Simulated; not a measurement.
# 2H-CrSSe bilayer (like faces together) in a perpendicular field

Aim: how the 2H-CrSSe bilayer (like faces together) screens a field along its normal, and what the field does to its bands. A positive field points along +c.

Calculated with an electronic-structure code; plane-wave DFT, PBE-D3(BJ), built-in PAW, in the first sound run; inputs show where later runs differ.

**1. Starting point**

The cell holds 6 atoms: 2 Se, 2 Cr and 2 S. Cell: a = 3.125 Å, b = 3.125 Å, c = 49.597 Å, α = 90.0°, β = 90.0°, γ = 120.0°. Regions: layer 1: 2H-CrSSe, 3 atoms (1 Se, 1 Cr and 1 S); layer 2: 2H-CrSSe, 3 atoms (1 Se, 1 Cr and 1 S). Vacuum lies along c.

**2. Relaxation**

The starting cell is a guess, so the in-plane lattice and the atoms are relaxed first, with the slab cut off from its images along the normal.

input.yaml reads:

```yaml
crystal:
  lattice:
    - [3.125, 0.0, 0.0]
    - [-1.5625, 2.7063293868, 0.0]
    - [0.0, 0.0, 49.5969226956]
  atoms:
    - { symbol: Se, position: [0.3333333333, 0.6666666667, 0.4062752063] }
    - { symbol: Cr, position: [0.0, 0.0, 0.4403172714] }
    - { symbol: S, position: [0.3333333333, 0.6666666667, 0.4697561881] }
    - { symbol: Se, position: [0.6666666667, 0.3333333333, 0.5937247937] }
    - { symbol: Cr, position: [0.3333333333, 0.6666666667, 0.5596827286] }
    - { symbol: S, position: [0.6666666667, 0.3333333333, 0.5302438119] }
  periodic: [true, true, false]
kpoints:
  mp_grid: { grid: [12, 12, 1] }
hamiltonian:
  xc: pbe
  dispersion: d3bj
scf:
  occupations: { method: fermi_dirac, width: 0.05 }
  convergence: { dr2_threshold: 1.0e-09 }
relax:
  f_tol: 0.004
  max_steps: 90
  cell: {}
output:
  write_potential: true
  write_density: true
  volumetric_format: npy
```

The run is started by

```
$ dft run input.yaml --threads 4 --pin off --max-ram 12288MiB --backend cpu --events-out ev --progress --plain --runs-dir out
```

Numbers of over 12 decimals in the logs are rounded to 6 here.

The program printed:

```text
Warning: relax.cell: scf.convergence.dr2_threshold = 1e-9 eV is looser than the 1.61129528514e-10 eV advised for a relaxation that steers and ends on the stress (1e-10 eV for each atom of the cell: 6, times the square of relax.cell.stress_2d_tol = 0.05 N/m over 19.3 Å (the atoms' height at the walk's start and 5 Å past either face), 2.591e-2 GPa, over a crystal's default 0.05). What an SCF threshold leaves in a stress goes as its square root, and in the free energy as the threshold itself, and one threshold admits the most on a small cell: [figures from the program's tests cut] Set scf.convergence.dr2_threshold to 1.61129528514e-10 eV or tighter. [rest of the remark cut]
Engine: dft, x86_64-unknown-linux-gnu
Pseudopotentials: kind: paw
Pseudopotential: Se, paw, valence charge 16, recommended cutoff 420 eV (normal), Se.paw
Pseudopotential: Cr, paw, valence charge 14, recommended cutoff 420 eV (normal), Cr.paw
Pseudopotential: S, paw, valence charge 6, recommended cutoff 420 eV (normal), S.paw
Functional definition: PBE
  parameter kappa = 0.804
  parameter beta = 0.066725
  exchange = pbe_x(kappa = kappa, mu = beta*pi^2/3)
  correlation = pbe_c(beta = beta)
Crystal: 6 atoms, lattice volume = 419.455 Å³
Basis set: ecut = 420 eV, 8169 PW (Γ), exchange–correlation on 48×48×720 points (8 copies of the dense FFT grid, shifted against one another)
Bands: 44, of which v1, the nominal top of the filled ones, is band 36 counted from 1 (35 counted from 0)
Symmetry: 6 space group operations
Space group: P3m1 (ITA 156), of the structure as read, at distance tolerance 7.5e-5 Å
k-points: 19 of 144 (time reversal used)
Non-local potential: Se, projectors of the file, l = 0: 2, l = 1: 2, l = 2: 3, l = 3: 1
Non-local potential: Cr, projectors of the file, l = 0: 3, l = 1: 2, l = 2: 3, l = 3: 1
Non-local potential: S, projectors of the file, l = 0: 2, l = 1: 2, l = 2: 2
PAW form: soft (Blöchl's): semilocal exchange-correlation on the pseudo side does not see the compensation charge
PAW one-centre angular grid: Se, 590 points (default); XC on 64 Gauss nodes
PAW one-centre angular grid: Cr, 590 points (default); XC on 64 Gauss nodes
PAW one-centre angular grid: S, 110 points (default); XC on 64 Gauss nodes
Initial density: superposition of atomic densities (neutral atoms: chi_scale 0, normalization atom), corrected by the library's trained network
Initial wavefunctions: pseudopotential atomic-orbital guess
Functional: x = pbe(κ = 0.804, μ = 0.219515), c = pbe(β = 0.066725)
SCF iter   1: F=—  HF=-19503.091696 eV  |F-HF|=—  |Δ(HF+E_count)|=         —  Δρ=5.10e-3  dr2=9.74e-1  ethr=1.77e-3  ⟨swp⟩=15.2  Hψ=5148  notcnv=0
preconditioner: auto → LDOS  [insulator: Δε(μ)=0.303 eV  Ē_g=6.904 eV  σ=0.050 eV  W_gap=0.88  n_scr=32 (ndim 8)  ℏωp=10.9 eV  f_vac=0.734  D(μ)=0.11/eV (n_scr^D=2)  ε∞_Penn≈3.5  β→1.0]
SCF iter   2: F=—  HF=-19503.610500 eV  |F-HF|=—  |Δ(HF+E_count)|=   5.19e-1  Δρ=1.38e-2  dr2=8.00e0  ethr=1.35e-3  ⟨swp⟩=4.1  Hψ=1607  notcnv=0  defer=11  recentre
preconditioner: auto → Resta (q_TF=auto, 2.034 Å⁻¹)  ε∞=3.5  [insulator: Δε(μ)=0.631 eV  Ē_g=6.914 eV  σ=0.050 eV  W_gap=1.00  n_scr=32 (ndim 8)  ℏωp=10.9 eV  f_vac=0.736  D(μ)=0.00/eV (n_scr^D=0)  ε∞_Penn≈3.5  vacuum switching on, ρ_ref=3.5e-3 e/Å³  β→0.5]
SCF iter   3: F=—  HF=-19503.025052 eV  |F-HF|=—  |Δ(HF+E_count)|=   5.85e-1  Δρ=1.35e-3  dr2=1.21e-2  ethr=1.35e-3  ⟨swp⟩=3.9  Hψ=1618  notcnv=0  defer=10
SCF iter   4: F=—  HF=-19503.026731 eV  |F-HF|=—  |Δ(HF+E_count)|=   1.68e-3  Δρ=1.08e-3  dr2=1.03e-2  ethr=1.68e-5  ⟨swp⟩=3.2  Hψ=1777  notcnv=0  defer=10
SCF iter   5: F=—  HF=-19503.027149 eV  |F-HF|=—  |Δ(HF+E_count)|=   4.18e-4  Δρ=7.56e-4  dr2=4.07e-3  ethr=1.42e-5  ⟨swp⟩=2.1  Hψ=985  notcnv=0  defer=10
SCF iter   6: F=—  HF=-19503.027188 eV  |F-HF|=—  |Δ(HF+E_count)|=   3.91e-5  Δρ=2.47e-4  dr2=2.90e-4  ethr=5.65e-6  ⟨swp⟩=2.6  Hψ=972  notcnv=0  defer=10
SCF iter   7: F=—  HF=-19503.027343 eV  |F-HF|=—  |Δ(HF+E_count)|=   1.55e-4  Δρ=9.84e-5  dr2=5.69e-5  ethr=4.02e-7  ⟨swp⟩=3.2  Hψ=1408  notcnv=0  defer=10
SCF iter   8: F=—  HF=-19503.027517 eV  |F-HF|=—  |Δ(HF+E_count)|=   1.74e-4  Δρ=1.41e-4  dr2=1.16e-4  ethr=7.90e-8  ⟨swp⟩=2.9  Hψ=1612  notcnv=0  defer=10
SCF iter   9: F=—  HF=-19503.027532 eV  |F-HF|=—  |Δ(HF+E_count)|=   1.56e-5  Δρ=2.07e-5  dr2=2.54e-6  ethr=7.90e-8  ⟨swp⟩=2.6  Hψ=1072  notcnv=0  defer=10
SCF iter  10: F=—  HF=-19503.027438 eV  |F-HF|=—  |Δ(HF+E_count)|=   9.46e-5  Δρ=1.16e-5  dr2=8.35e-7  ethr=3.52e-9  ⟨swp⟩=3.1  Hψ=1784  notcnv=0  defer=10
SCF iter  11: F=—  HF=-19503.027437 eV  |F-HF|=—  |Δ(HF+E_count)|=   2.70e-7  Δρ=5.21e-6  dr2=2.81e-7  ethr=1.16e-9  ⟨swp⟩=2.7  Hψ=1562  notcnv=0  defer=10
SCF iter  12: F=—  HF=-19503.027437 eV  |F-HF|=—  |Δ(HF+E_count)|=   8.88e-8  Δρ=1.65e-6  dr2=3.00e-8  ethr=3.91e-10  ⟨swp⟩=2.2  Hψ=1153  notcnv=0  defer=10
SCF iter  13: F=—  HF=-19503.027437 eV  |F-HF|=—  |Δ(HF+E_count)|=   3.62e-9  Δρ=9.83e-7  dr2=2.48e-8  ethr=4.17e-11  ⟨swp⟩=3.2  Hψ=1731  notcnv=0  defer=10
SCF iter  14: F=—  HF=-19503.027437 eV  |F-HF|=—  |Δ(HF+E_count)|=  3.78e-10  Δρ=9.91e-7  dr2=1.12e-8  ethr=3.44e-11  ⟨swp⟩=2.5  Hψ=1073  notcnv=0  defer=10
SCF iter  15: F=—  HF=-19503.027437 eV  |F-HF|=—  |Δ(HF+E_count)|=   2.43e-9  Δρ=9.08e-7  dr2=5.51e-9  ethr=1.55e-11  ⟨swp⟩=2.9  Hψ=1149  notcnv=0  defer=10
SCF iter  16: F=-19503.027437 eV  HF=-19503.027437 eV  |F-HF|=1.80e-9  |Δ(HF+E_count)|=  2.95e-10  Δρ=2.93e-7  dr2=4.71e-10  ethr=1.39e-12  ⟨swp⟩=9.3  Hψ=5591  notcnv=0
SCF 1 converged in 16 iterations: F = -19503.027437 eV  dr2 = 4.71e-10
  greatest PAW one-centre occupation: 1.000 electrons in one spin orbital (limit 2), on the Cr atom at site 4 (counted from 0), in its partial waves of l = 0
relax step   1: F+E_penalty+E_count = -19503.02743741 eV  Δ(F+E_penalty+E_count) = +0.000e0 eV  max|allowed force component| = 1.077e0 eV/Å  Δτ_max = 0.0000 Å  P = -5.882 N/m  Ω = 419.455 Å³  fix = [c, alpha, beta]  reactions: c +0.000 N/m  (16 SCF iters, accepted)
Crystal: 6 atoms, lattice volume = 418.142 Å³
Basis set: ecut = 420 eV, 8109 PW (Γ), exchange–correlation on 48×48×720 points (8 copies of the dense FFT grid, shifted against one another)
Initial density: handed on by an earlier stage of this run
Initial wavefunctions: those handed on with the density
iter 1 solved again at ethr=2.42e-4 eV; its pass at ethr=3.10e-3 eV (dr2=1.74e-1 eV) is discarded
SCF iter   1: F=—  HF=-19503.198381 eV  |F-HF|=—  |Δ(HF+E_count)|=         —  Δρ=6.61e-3  dr2=1.76e-1  ethr=2.42e-4  ⟨swp⟩=2.2  Hψ=4774  notcnv=0
[...]
SCF iter   8: F=—  HF=-19503.167210 eV  |F-HF|=—  |Δ(HF+E_count)|=   9.79e-5  Δρ=3.24e-5  dr2=7.19e-6  ethr=5.68e-9  ⟨swp⟩=3.1  Hψ=1668  notcnv=0  defer=2
SCF iter   9: F=—  HF=-19503.167209 eV  |F-HF|=—  |Δ(HF+E_count)|=   5.19e-7  Δρ=6.45e-6  dr2=1.54e-7  ethr=5.68e-9  ⟨swp⟩=2.3  Hψ=1055  notcnv=0  defer=2
SCF iter  10: F=—  HF=-19503.167209 eV  |F-HF|=—  |Δ(HF+E_count)|=   6.00e-8  Δρ=2.65e-6  dr2=4.46e-8  ethr=2.14e-10  ⟨swp⟩=3.3  Hψ=1725  notcnv=0  defer=2
SCF iter  11: F=—  HF=-19503.167209 eV  |F-HF|=—  |Δ(HF+E_count)|=   9.30e-9  Δρ=9.91e-7  dr2=3.44e-9  ethr=6.19e-11  ⟨swp⟩=2.7  Hψ=1295  notcnv=0  defer=2
SCF iter  12: F=-19503.167209 eV  HF=-19503.167209 eV  |F-HF|=2.31e-9  |Δ(HF+E_count)|=   8.17e-9  Δρ=4.31e-7  dr2=6.34e-10  ethr=1.39e-12  ⟨swp⟩=11.9  Hψ=6125  notcnv=0
SCF 3 converged in 12 iterations: F = -19503.167209 eV  dr2 = 6.34e-10
relax step   3: F+E_penalty+E_count = -19503.16720910 eV  Δ(F+E_penalty+E_count) = -1.051e-2 eV  max|allowed force component| = 1.340e-1 eV/Å  Δτ_max = 0.0477 Å  P = +0.105 N/m  Ω = 411.002 Å³  energy of the carried Pulay correction = +3.030e-4 eV  fix = [c, alpha, beta]  reactions: c +0.000 N/m  (12 SCF iters, accepted)
[...]
relax step   4: F+E_penalty+E_count = -19503.16949615 eV  Δ(F+E_penalty+E_count) = -2.287e-3 eV  max|allowed force component| = 2.962e-2 eV/Å  Δτ_max = 0.0708 Å  P = +0.032 N/m  Ω = 410.888 Å³  energy of the carried Pulay correction = +3.071e-4 eV  fix = [c, alpha, beta]  reactions: c +0.000 N/m  (16 SCF iters, accepted)
[...]
relax step   5: F+E_penalty+E_count = -19503.16993803 eV  Δ(F+E_penalty+E_count) = -4.419e-4 eV  max|allowed force component| = 8.335e-3 eV/Å  Δτ_max = 0.0235 Å  P = -0.039 N/m  Ω = 411.473 Å³  energy of the carried Pulay correction = +2.859e-4 eV  fix = [c, alpha, beta]  reactions: c -0.000 N/m  (14 SCF iters, accepted)
[...]
relax step   6: F+E_penalty+E_count = -19503.16995790 eV  Δ(F+E_penalty+E_count) = -1.987e-5 eV  max|allowed force component| = 3.851e-3 eV/Å  Δτ_max = 0.0032 Å  P = +0.002 N/m  Ω = 411.338 Å³  energy of the carried Pulay correction = +2.909e-4 eV  fix = [c, alpha, beta]  reactions: c +0.000 N/m  (12 SCF iters, accepted)
Initial wavefunctions: pseudopotential atomic-orbital guess (no wavefunctions were taken with the density)
iter 1 solved again at ethr=8.08e-7 eV; its pass at ethr=3.10e-3 eV (dr2=5.81e-4 eV) is discarded
SCF iter   1: F=—  HF=-19503.169654 eV  |F-HF|=—  |Δ(HF+E_count)|=         —  Δρ=6.97e-6  dr2=4.31e-8  ethr=8.08e-7  ⟨swp⟩=4.8  Hψ=8187  notcnv=0
eigensolver tolerance schedule: the retry pair's looser diagonalisation over-reported the residual by 13489.43 of it (diagonalisation noise at an unbounded share of the residual, at the tolerance the schedule requests for it); recorded, not acted on — ethr = c·dr2/N_el stays at c = 1.0e-1
preconditioner: auto → LDOS  [insulator: Δε(μ)=0.233 eV  Ē_g=7.179 eV  σ=0.050 eV  W_gap=0.81  n_scr=32 (ndim 8)  ℏωp=11.0 eV  f_vac=0.741  D(μ)=0.13/eV (n_scr^D=2)  ε∞_Penn≈3.3  β→1.0]
SCF iter   2: F=—  HF=-19503.169652 eV  |F-HF|=—  |Δ(HF+E_count)|=   1.94e-6  Δρ=8.15e-6  dr2=3.26e-7  ethr=5.99e-11  ⟨swp⟩=6.0  Hψ=3160  notcnv=0
SCF iter   3: F=—  HF=-19503.169652 eV  |F-HF|=—  |Δ(HF+E_count)|=   6.18e-8  Δρ=7.05e-6  dr2=3.78e-7  ethr=5.99e-11  ⟨swp⟩=3.1  Hψ=1819  notcnv=0
SCF iter   4: F=—  HF=-19503.169652 eV  |F-HF|=—  |Δ(HF+E_count)|=   1.20e-8  Δρ=1.40e-6  dr2=1.39e-8  ethr=5.99e-11  ⟨swp⟩=3.3  Hψ=1507  notcnv=0
SCF iter   5: F=—  HF=-19503.169652 eV  |F-HF|=—  |Δ(HF+E_count)|=   2.42e-9  Δρ=5.82e-7  dr2=1.56e-9  ethr=1.93e-11  ⟨swp⟩=3.3  Hψ=1655  notcnv=0
SCF iter   6: F=—  HF=-19503.169652 eV  |F-HF|=—  |Δ(HF+E_count)|=  7.28e-10  Δρ=3.15e-7  dr2=1.24e-9  ethr=1.39e-12  ⟨swp⟩=13.9  Hψ=6322  notcnv=0
SCF iter   7: F=-19503.169652 eV  HF=-19503.169652 eV  |F-HF|=2.04e-10  |Δ(HF+E_count)|=  5.86e-10  Δρ=1.16e-7  dr2=1.95e-10  ethr=1.39e-12  ⟨swp⟩=8.7  Hψ=4619  notcnv=0
SCF 7 converged in 7 iterations: F = -19503.169652 eV  dr2 = 1.95e-10
relax step   7: F+E_penalty+E_count = -19503.16965166 eV  Δ(F+E_penalty+E_count) = +3.062e-4 eV  max|allowed force component| = 3.864e-3 eV/Å  Δτ_max = 0.0000 Å  P = +0.004 N/m  Ω = 411.338 Å³  fix = [c, alpha, beta]  reactions: c +0.000 N/m  stress off target by 4.20e-3 N/m on what of the cell is left free  SCF on the basis re-selected at this cell (its energy is not comparable with the rows above)  (7 SCF iters)
basis re-selected at this cell: Δ(F+E_penalty+E_count) = +3.062e-4 eV, ΔP = +0.002 N/m vs the last step (what re-selecting the basis moved, of the pressure what is left beyond the Pulay correction that the steps carried, after the strain that the cell walked since its last selection, with what the two solves' SCF thresholds leave and, on support functions, any second-order correction that the steps lacked; it is no m [...]
SCF converged after 7 iterations
Free energy (F): -19503.169652 eV
Harris-Foulkes:  -19503.169652 eV  (|F-HF|=2.04e-10)
Internal energy: -19503.168111 eV  (E = F + TS)
E sigma→0 (E₀):  -19503.168881 eV
Entropy (-TS):   -0.001541 eV (-0.257 meV/atom)
Fermi energy:    -4.390227 eV
--- Per-component energies (eV) ---
  E_band       = -2301.040111
  E_kinetic    = 1142.815323
  E_local      = -478681.699767  (includes V_loc(G=0)·N_el)
  E_nonlocal   = -976.330709
  E_hartree    = 238498.453109
  E_xc         = -684.799471
  E_vxc        = -731.472452  (∫ρ·V_xc dr)
  E_paw        = -7413.360674  (= ΣΔE_a)
  E_vpaw       = -51.262698  (= ΣTr[D̂ρ^β])
  E_aug_tail   = -0.000432  (compensation charges beyond the density's cutoff)
  E_ewald      = 228613.815120
  E_disp       = -2.060610  (pairwise vdW)
  E_smearing   = -0.001541  (= −TS)
  E_closure    = 0.000000  (closes the sum)
  Σ components = -19503.169652   (vs F -19503.169652, Δ=0.00e0)
--- Forces (eV/Å), atoms counted from 1 ---
  atom   1  Se     0.00000000    -0.00000000    -0.00140524
  atom   2  Cr    -0.00000000     0.00000000     0.00374443
  atom   3  S      0.00000000    -0.00000000    -0.00254109
  atom   4  Se     0.00000000    -0.00000000     0.00139304
  atom   5  Cr     0.00000000     0.00000000    -0.00386444
  atom   6  S      0.00000000    -0.00000000     0.00267241
  max |Σ_I F_I| component: 8.96e-7 eV/Å
--- 2D stress c σ (N/m, compression-positive) ---
        0.004203       0.000000       0.000000
        0.000000       0.004203       0.000000
        0.000000       0.000000       0.000000
  P = ½ c Tr σ = 0.0042 N/m
--- Band table (eV; the first three rows and the last of 19) ---
  k-point 0: bands = [... 32 lower, -5.9645, -5.9645, -5.4190, -4.4821, -2.3952, -2.3952, -2.2470, -2.2470, ... 4 higher]
  k-point 1: bands = [... 32 lower, -6.0700, -6.0291, -5.4154, -4.5922, -2.6309, -2.5362, -2.4399, -2.4264, ... 4 higher]
  k-point 2: bands = [... 32 lower, -6.2677, -6.1962, -5.4682, -4.9763, -3.3338, -3.2618, -3.0276, -2.7388, ... 4 higher]
  k-point 18: bands = [... 32 lower, -6.8987, -6.7909, -5.1533, -5.0842, -4.2489, -4.1855, -3.2786, -3.2745, ... 4 higher]
  the weakly bound empty levels are not read free of the cell's end (no_gap_told)
--- Relaxed structure (6 steps of the walk, 6 accepted, 1 SCFs on fresh bases) ---
  F+E_penalty+E_count = -19503.16965166 eV   max|allowed force component| = 3.864e-3 eV/Å   (the final SCF, on the basis selected at the relaxed cell)
  cell:  # Å, volume = 411.3375 Å³
    - [3.094614, -2.2490232295625518e-18, 0]
    - [-1.547307, 2.680014, 0]
    - [0, 0, 49.5969226956]
  atoms:
    - { symbol: Se, position: [0.333333, 0.666667, 0.409129] }
    - { symbol: Cr, position: [-1.8503717076816672e-17, -3.3923481307901133e-17, 0.441705] }
    - { symbol: S, position: [0.333333, 0.666667, 0.470438] }
    - { symbol: Se, position: [0.666667, 0.333333, 0.590861] }
    - { symbol: Cr, position: [0.333333, 0.666667, 0.558311] }
    - { symbol: S, position: [0.666667, 0.333333, 0.529556] }
```

It took 41 s on 4 threads of Intel Xeon 6975P-C (Granite Rapids), shared host; peak memory 0.98 GiB; 2.6 min of CPU time.

This run has no spin polarisation, although Cr can carry a moment.

The steps of the relaxation:

```csv
step,energy less that of the first step (eV),largest force component (eV/Å),volume (Å³)
1,0.0000,1.0774,419.45
2,-0.1293,0.2161,418.14
3,-0.1398,0.1340,411.00
4,-0.1421,0.0296,410.89
5,-0.1425,0.0083,411.47
6,-0.1425,0.0039,411.34
7*,-0.1422,0.0039,411.34
```

Relaxation steps marked * repeat the geometry before them on a plane-wave basis chosen anew for their cell, so energy and pressure can jump there.

The run keeps the 6 symmetry operations that it works with, so distortions that break them were not tested.

| cell as run | before | after | change |
| --- | --- | --- | --- |
| a (Å) | 3.125 | 3.095 | -1.0 % |
| b (Å) | 3.125 | 3.095 | -1.0 % |

The atoms that moved most (Å, along periodic axes as changes of fractional coordinates times the final cell, across vacuum about the mean position):

| atom | dx | dy | dz | length |
| --- | --- | --- | --- | --- |
| Se4 | 0.000 | 0.000 | -0.142 | 0.142 |
| Se1 | 0.000 | 0.000 | 0.142 | 0.142 |
| Cr2 | 0.000 | 0.000 | 0.069 | 0.069 |
| Cr5 | 0.000 | 0.000 | -0.068 | 0.068 |
| S6 | 0.000 | 0.000 | -0.034 | 0.034 |
| S3 | 0.000 | 0.000 | 0.034 | 0.034 |

The relaxed structure:

```cif
data_structure
_symmetry_space_group_name_H-M 'P 1'
_symmetry_Int_Tables_number 1
_cell_length_a 3.0946
_cell_length_b 3.0946
_cell_length_c 49.5969
_cell_angle_alpha 90.000
_cell_angle_beta 90.000
_cell_angle_gamma 120.000
_cell_volume 411.34
loop_
_atom_site_label
_atom_site_type_symbol
_atom_site_fract_x
_atom_site_fract_y
_atom_site_fract_z
_atom_site_occupancy
Se1 Se 0.33333 0.66667 0.40913 1
Cr2 Cr 0.00000 0.00000 0.44171 1
S3 S 0.33333 0.66667 0.47044 1
Se4 Se 0.66667 0.33333 0.59086 1
Cr5 Cr 0.33333 0.66667 0.55831 1
S6 S 0.66667 0.33333 0.52956 1
```

Numbers from this step:

| Property | Result |
| --- | --- |
| energy at zero smearing | -19503.1689 eV |

The lattice constant a goes from 3.125 to 3.095 Å.

(Part 1 of 4 ends here.)

[Logs are printed without paths, hosts, clocks, repeated set-up lines and the standing remarks that a program may print on its own settings, such as how far it seeks lower states.]

[Hosts, paths, dates, database ids (printed as entryN), source tags and the programs' standing remarks are cut or masked in the printed files.]

[Maps of the electrostatic potential energy from the program leave out the sawtooth potential of an applied field or a dipole correction, so their vacuum need not be flat; planar profiles and work functions include it.]
